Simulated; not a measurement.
## 1T-MnSSe bilayer, AB: dipole of the cell against applied field, fitted and tested on a withheld row

System: 1T-MnSSe bilayer, AB, 2 Se, 2 Mn and 2 S in the cell. Cell as run: a = 3.219, b = 3.219, c = 26.551 Å, angles 90.0, 90.0, 120.0°, 6 atoms. From the study “1T-MnSSe bilayer (AB) in a perpendicular field”.

Method: plane-wave DFT, PBEsol-D3(BJ), built-in PAW; response to a field along the normal, atoms held. The program's warnings: xc potential rough in thin density. There is no gap over 0.03 eV, with or without the field.

Results; the value marked ? is withheld:

| applied field (V/Å) | dipole of the cell (e·Å) |
| --- | --- |
| -0.05 | -0.0524 |
| 0 | ? |
| 0.05 | 0.0009 |
| 0.1 | 0.0275 |
| 0.2 | 0.0808 |
| 0.3 | 0.1341 |

Q: Fit the rows given and predict the dipole of the cell at applied field = 0 V/Å.

**Law.** In a weak field the induced dipole is proportional to the field, so the points should lie on a straight line whose intercept is the permanent dipole. In symbols, p = c0 + c1 F, with dipole of the cell in e·Å.

**Fit.** Least squares on 5 rows: the means are 0.12 for F and 0.03818 for the value; the sums about the means are Sxx = 0.073 and Sxy = 0.038897. So c1 = Sxy/Sxx = 0.532836 and c0 = 0.03818 − c1 × 0.12 = -0.02576.

```csv
applied field (V/Å),computed,fit,computed − fit
-0.05,-0.0524,-0.05240,0.00000
0.05,0.0009,0.00088,0.00002
0.1,0.0275,0.02752,-0.00002
0.2,0.0808,0.08081,-0.00001
0.3,0.1341,0.13409,0.00001
```

The slope, 0.533 e Å²/V, is the response of the cell; times 14.40 eV Å it is a polarisability volume α of 7.67 Å³. Over the cell's area of 8.973 Å², 4πα/A = 10.7 Å, which in a slab model is d (1 − 1/ε).

**Prediction.** At applied field = 0 V/Å the law predicts -0.02576 e·Å. The computed value is -0.0258 e·Å, within one unit of its last digit of the prediction. The row lies between fitted rows, so this is an interpolation. The miss is of the size of the rounding of the printed values.

Wall times in the study that this comes from, which may hold more runs than are used here (PBEsol-D3(BJ), spin-polarised, MnSeS, 6 atoms, k-mesh 18×18×1, cutoff 420 eV), all on 4 threads of Intel Xeon 6975P-C (Granite Rapids), shared host:

| run | runs | wall time |
| --- | --- | --- |
| SCF, bands and DOS | 2 | 32 to 33 s each |
| SCF and bands | 4 | 24 to 25 s each |

[Logs are printed without paths, hosts, clocks, repeated set-up lines and the standing remarks that a program may print on its own settings, such as how far it seeks lower states.]

[Hosts, paths, dates, database ids (printed as entryN), source tags and the programs' standing remarks are cut or masked in the printed files.]

[Maps of the electrostatic potential energy from the program leave out the sawtooth potential of an applied field or a dipole correction, so their vacuum need not be flat; planar profiles and work functions include it.]
